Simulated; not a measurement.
# 3-layer honeycomb GeSe (AB) in a perpendicular field, part 3 of 3

What dipole does a perpendicular field induce in the 3-layer honeycomb GeSe (AB), and does the gap follow? A positive field points along +c.

Plane-wave DFT, PBE-D3(BJ), built-in PAW.

So far, gap along the path (eV): step 3 (single point, field 0) 0.414; step 5 (field -0.1 V/Å) 0.327; step 6 (field 0.2 V/Å) 0.565; step 7 (field -0.2 V/Å) 0.242; step 8 (field 0.35 V/Å) 0.645.

**9. Response, atoms held**

This step: plane-wave DFT, PBE-D3(BJ), built-in PAW; response to a field along the normal, atoms held.

The dipoles give the slope, and the difference of two potentials shows where the field is screened.

This step gave:

| Quantity | Value |
| --- | --- |
| equivalent conductor thickness p/(ε₀AE) | 12.28 Å |
| distance between the outer atoms | 10.85 Å |

Dipole of the cell against applied field:

| applied field (V/Å) | dipole of the cell (e·Å) |
| --- | --- |
| -0.200 | -0.0661 |
| -0.100 | 0.0138 |
| 0.000 | 0.0929 |
| 0.100 | 0.171 |
| 0.200 | 0.250 |
| 0.350 | 0.367 |

Local field over the applied field, running mean. From the potentials at -0.1 and 0.1 V/Å; running mean over 2.5 Å. Local field over applied field against z:

z (Å), local field over applied field and a bar:
```
      4.5      0.998 ##############################
      5.0      0.994 ##############################
      5.5      0.984 ##############################
      6.0      0.958 #############################
      6.5      0.900 ###########################
      7.0      0.787 ########################
      7.5      0.628 ###################
      8.0      0.449 #############
      8.5      0.272 ########
      9.0      0.129 ###
      9.5      0.051 #
     10.0      0.032 
     10.5      0.052 #
     11.0      0.092 ##
     11.5      0.121 ###
     12.0      0.123 ###
     12.5      0.105 ###
     13.0      0.070 ##
     13.5      0.034 #
     14.0      0.017 
     14.5      0.036 #
     15.0      0.100 ###
     15.5      0.190 #####
     16.0      0.271 ########
     16.5      0.312 #########
     17.0      0.301 #########
     17.5      0.238 #######
     18.0      0.147 ####
     18.5      0.065 #
     19.0      0.026 
     19.5      0.039 #
     20.0      0.117 ###
     20.5      0.253 #######
     21.0      0.422 ############
     21.5      0.597 ##################
     22.0      0.759 #######################
     22.5      0.879 ##########################
     23.0      0.945 ############################
     23.5      0.977 #############################
     24.0      0.991 ##############################
     24.5      0.996 ##############################
```

Electrons, planar mean, per unit field. Induced electron density against z:

```
z (Å)  induced electron density (e/Å³ per V/Å)
  4.5                                   9.8e-6
  5.0                                   2.8e-5
  5.5                                   7.7e-5
  6.0                                   2.0e-4
  6.5                                   5.1e-4
  7.0                                  0.00123
  7.5                                  0.00252
  8.0                                  0.00341
  8.5                                  0.00191
  9.0                                   9.9e-4
  9.5                                   4.9e-4
 10.0                                  -4.2e-4
 10.5                                  -7.0e-4
 11.0                                  -5.2e-4
 11.5                                  -8.6e-4
 12.0                                   1.8e-4
 12.5                                   9.9e-4
 13.0                                   8.2e-4
 13.5                                   3.7e-4
 14.0                                  -1.6e-4
 14.5                                  -3.4e-4
 15.0                                  -4.5e-4
 15.5                                 -0.00176
 16.0                                 -0.00196
 16.5                                  -5.9e-4
 17.0                                  0.00116
 17.5                                  0.00227
 18.0                                  0.00127
 18.5                                   5.3e-4
 19.0                                   4.3e-5
 19.5                                  -4.1e-4
 20.0                                  -7.4e-4
 20.5                                 -0.00177
 21.0                                 -0.00329
 21.5                                 -0.00256
 22.0                                 -0.00138
 22.5                                  -6.4e-4
 23.0                                  -2.8e-4
 23.5                                  -1.1e-4
 24.0                                  -4.5e-5
 24.5                                  -1.7e-5
```

The smaller of the gaps on the path and on the k-mesh, counted as 0 under 0.03 eV. The gap by applied field:

| applied field (V/Å) | gap (eV) |
| --- | --- |
| -0.200 | 0.242 |
| -0.100 | 0.327 |
| 0.000 | 0.414 |
| 0.100 | 0.496 |
| 0.200 | 0.565 |
| 0.350 | 0.645 |

By hand: between -0.1 and 0.1 V/Å the dipole changes by 0.1577 e·Å, a slope of 0.7883 e·Å²/V. A perfect conductor of thickness t has p = ε₀AEt, so t = 180.95 × 0.7883 / 11.620 = 12.28 Å (e/ε₀ = 180.95 V·Å, A in Å²).

The induced dipole is that of a conductor 12.28 Å thick.

**10. The same run with other settings**

This step: plane-wave DFT, PBE-D3(BJ), built-in PAW.

A run with a changed input: it repeats the earlier run at 0.1 V/Å with scf.convergence.dr2_threshold from 1e-10 to 1e-05 and scf.eigensolver.kind to davidson.

input.yaml

```yaml
crystal:
  lattice:
    - [3.6630042727, 0.0, 0.0]
    - [-1.8315021363, 3.1722547543, 0.0]
    - [0.0, 0.0, 28.8543564542]
  atoms:
    - { symbol: Se, position: [0.6666666667, 0.3333333333, 0.3119113058] }
    - { symbol: Ge, position: [0.3333333333, 0.6666666667, 0.3615657953] }
    - { symbol: Se, position: [0.0, 0.0, 0.459830346] }
    - { symbol: Ge, position: [0.6666666667, 0.3333333333, 0.5097981178] }
    - { symbol: Se, position: [0.6666666667, 0.3333333333, 0.6379515042] }
    - { symbol: Ge, position: [0.3333333333, 0.6666666667, 0.6880886942] }
kpoints:
  mp_grid: { grid: [18, 18, 1] }
  band_path:
    path: [[0, 0, 0], [0.5, 0, 0], [0.33333333, 0.33333333, 0], [0, 0, 0]]
    npoints: 16
hamiltonian:
  xc: pbe
  dispersion: d3bj
scf:
  occupations: { method: fermi_dirac, width: 0.02585 }
  convergence: { dr2_threshold: 1.0e-05 }
  eigensolver: { kind: davidson }
efield:
  axis: 3
  dipole_correction: true
  ramp_position: 0.97
  ramp_width: 0.06
  amplitude: 0.1
output:
  write_potential: true
  write_density: true
  volumetric_format: npy
```

On the command line:

```bash
$ dft run input.yaml --threads 4 --pin off --max-ram 6144MiB --backend cpu --events-out ev --progress --plain --runs-dir out
```

Numbers of over 12 decimals in the logs are rounded to 6 here.

Output:

```text
[...]
Crystal: 6 atoms, lattice volume = 335.287 Å³
Basis set: ecut = 420 eV, 6505 PW (Γ)
Bands: 54, of which v1, the nominal top of the filled ones, is band 45 counted from 1 (44 counted from 0)
Symmetry: 6 space group operations
[...]
k-points: 37 of 324 (time reversal used)
[...]
SCF iter  12: F=-29294.834356 eV  HF=-29294.834357 eV  |F-HF|=5.29e-7  |Δ(HF+E_count)|=   6.87e-7  Δρ=8.99e-6  dr2=6.84e-7  ethr=5.93e-9  p=0.171 e·Å  D=9.25e-2 V/Å  ΔV_dip=-2.67 eV  dr2_dipole=9.89e-8  V_vac-E_F(+/−)=4.29/4.30 eV  ⟨swp⟩=3.1  Hψ=3898  notcnv=0  defer=4
the search or the solves at the SCF's close seem to have found levels that the self-consistency loop had missed (the run counts 2). By its estimate they hold under 1e-12 electrons; where the run keeps them, the occupations were computed again with them
SCF 1 converged in 12 iterations: F = -29294.834356 eV  dr2 = 6.84e-7
[...]
SCF converged after 12 iterations
an eigenvalue changed by more than its tolerance at an iteration that met the thresholds in force, so the SCF went on 1 time: the last check found none over its tolerance
Free energy (F): -29294.834356 eV
[...]
Internal energy: -29294.834354 eV  (E = F + TS)
E sigma→0 (E₀):  -29294.834355 eV
Entropy (-TS):   -0.000002 eV (-0.000 meV/atom)
Fermi energy:    1.310123 eV
Dipole field:    D = 0.092859 V/Å  (p = 0.172059 e·Å, saw-weighted, corrected)
Work function:   not extracted (applied field tilts the vacuum); planar V_es + V_field profile in the machine report
[...]
--- Band table (eV; the first three rows and the last of 37) ---
  k-point 0: bands = [... 41 lower, -0.4287, 0.1481, 0.1481, 0.8961, 1.8833, 2.4628, 3.4871, 3.9940, ... 5 higher]
  k-point 1: bands = [... 41 lower, -0.3828, -0.2039, 0.0873, 0.9959, 2.1279, 2.6803, 3.5780, 3.8947, ... 5 higher]
  k-point 2: bands = [... 41 lower, -0.6592, -0.3190, -0.0772, 1.0444, 2.4745, 2.8919, 3.6822, 3.8197, ... 5 higher]
  k-point 36: bands = [... 41 lower, -1.9012, -1.5448, -1.1252, -0.7865, 1.8852, 2.2927, 2.7364, 3.7143, ... 5 higher]
```

The job ended after 49 s (4 threads of Arm Neoverse V1, shared host; peak memory 1 GiB).

| quantity | this run | earlier run | difference |
| --- | --- | --- | --- |
| dipole along the normal (e·Å) | 0.1721 | 0.1715 | 5.9e-4 |
| gap along the path (eV) | 0.4960 | 0.4957 | 2.2e-4 |
| smallest direct gap along the path (eV) | 0.9872 | 0.9871 | 1.3e-4 |

Nothing in the table moves by 0.01 in its unit (for the dipole 0.5 % and 5e-5 e·Å). The run took 12 SCF cycles against 16.

The change did no harm here.

**11. The same run with other settings**

Another changed input: it repeats the earlier run at 0.1 V/Å with efield.dipole_correction from true to false.

Changes to input.yaml since step 10:

```diff
@@ -22,7 +22,6 @@
   occupations: { method: fermi_dirac, width: 0.02585 }
-  convergence: { dr2_threshold: 1.0e-05 }
-  eigensolver: { kind: davidson }
+  convergence: { dr2_threshold: 1.0e-10 }
 efield:
   axis: 3
-  dipole_correction: true
+  dipole_correction: false
   ramp_position: 0.97
```

Output:

```text
[...]
Crystal: 6 atoms, lattice volume = 335.287 Å³
Basis set: ecut = 420 eV, 6505 PW (Γ)
Bands: 54, of which v1, the nominal top of the filled ones, is band 45 counted from 1 (44 counted from 0)
Symmetry: 6 space group operations
[...]
k-points: 37 of 324 (time reversal used)
[...]
SCF iter   1: F=—  HF=-29294.911163 eV  |F-HF|=—  |Δ(HF+E_count)|=         —  Δρ=2.79e-3  dr2=4.07e-1  ethr=1.77e-3  p=0.148 e·Å  V_vac-E_F(+/−)=5.75/3.28 eV  ⟨swp⟩=7.6  Hψ=7882  notcnv=0  defer=4
[...]
SCF iter  14: F=-29294.848090 eV  HF=-29294.848090 eV  |F-HF|=1.16e-10  |Δ(HF+E_count)|=  2.91e-11  Δρ=4.54e-8  dr2=2.77e-11  ethr=1.00e-12  p=0.297 e·Å  V_vac-E_F(+/−)=5.40/3.12 eV  ⟨swp⟩=2.0  Hψ=3811  notcnv=0
SCF 1 converged in 14 iterations: F = -29294.848090 eV  dr2 = 2.77e-11
[...]
SCF converged after 14 iterations
Free energy (F): -29294.848090 eV
[...]
Internal energy: -29294.848089 eV  (E = F + TS)
E sigma→0 (E₀):  -29294.848090 eV
Entropy (-TS):   -0.000000 eV (-0.000 meV/atom)
Fermi energy:    1.300670 eV
Dipole field:    D = 0.160081 V/Å  (p = 0.296617 e·Å, saw-weighted)
Work function:   not extracted (applied field tilts the vacuum); planar V_es + V_field profile in the machine report
[...]
--- Band table (eV; the first three rows and the last of 37) ---
  k-point 0: bands = [... 41 lower, -0.4602, 0.0593, 0.0593, 0.8364, 1.9788, 2.4618, 3.4132, 4.1015, ... 5 higher]
  k-point 1: bands = [... 41 lower, -0.3809, -0.2811, -0.0014, 0.9345, 2.2290, 2.6775, 3.5061, 4.0055, ... 5 higher]
  k-point 2: bands = [... 41 lower, -0.6909, -0.2898, -0.1656, 0.9805, 2.5885, 2.8861, 3.6201, 3.9265, ... 5 higher]
  k-point 36: bands = [... 41 lower, -1.9882, -1.4243, -1.1512, -0.8684, 1.9994, 2.2631, 2.6651, 3.7710, ... 5 higher]
```

It took 38 s on 4 threads; peak memory 1.1 GiB; 2.5 min of CPU time.

```csv
quantity,this run,earlier run,difference
dipole along the normal (e·Å),0.2966,0.1715,0.13
gap along the path (eV),0.6005,0.4957,0.10
smallest direct gap along the path (eV),1.142,0.9871,0.16
```

With the dipole correction off, the periodic images add a field of their own to the typed one.

What moves beyond 0.01 in its unit (for the dipole 0.5 % and 5e-5 e·Å): dipole along the normal (+0.125 e·Å), smallest direct gap along the path (+0.155 eV) and gap along the path (+0.105 eV).

These numbers are not those of the isolated slab.

**12. Results**

```
gap without field                          : 0.414 eV
ionisation energy, upper face              : 3.82 eV
electron affinity, upper face              : 3.41 eV
step between the vacuum levels             : -1.45 eV
equivalent conductor thickness, atoms held : 12.3 Å
```

In words: The induced dipole equals that of a perfect conductor 12.28 Å thick, while the outer atoms lie 10.85 Å apart; an out-of-plane ε follows only once a thickness t is chosen, by 1 − 1/ε = 12.28 Å / t. The two faces differ: the vacuum level above lies 1.45 eV lower than the one below. The gap goes from 0.41 eV to 0.65 eV at 0.35 V/Å. With the field reversed the gap is 0.24 eV at -0.2 V/Å. Semilocal functionals give gaps that are too small, and excitons are not included. Spin-orbit coupling is left out.

[Logs are printed without paths, hosts, clocks, repeated set-up lines and the standing remarks that a program may print on its own settings, such as how far it seeks lower states.]

[Hosts, paths, dates, database ids (printed as entryN), source tags and the programs' standing remarks are cut or masked in the printed files.]

[Maps of the electrostatic potential energy from the program leave out the sawtooth potential of an applied field or a dipole correction, so their vacuum need not be flat; planar profiles and work functions include it.]
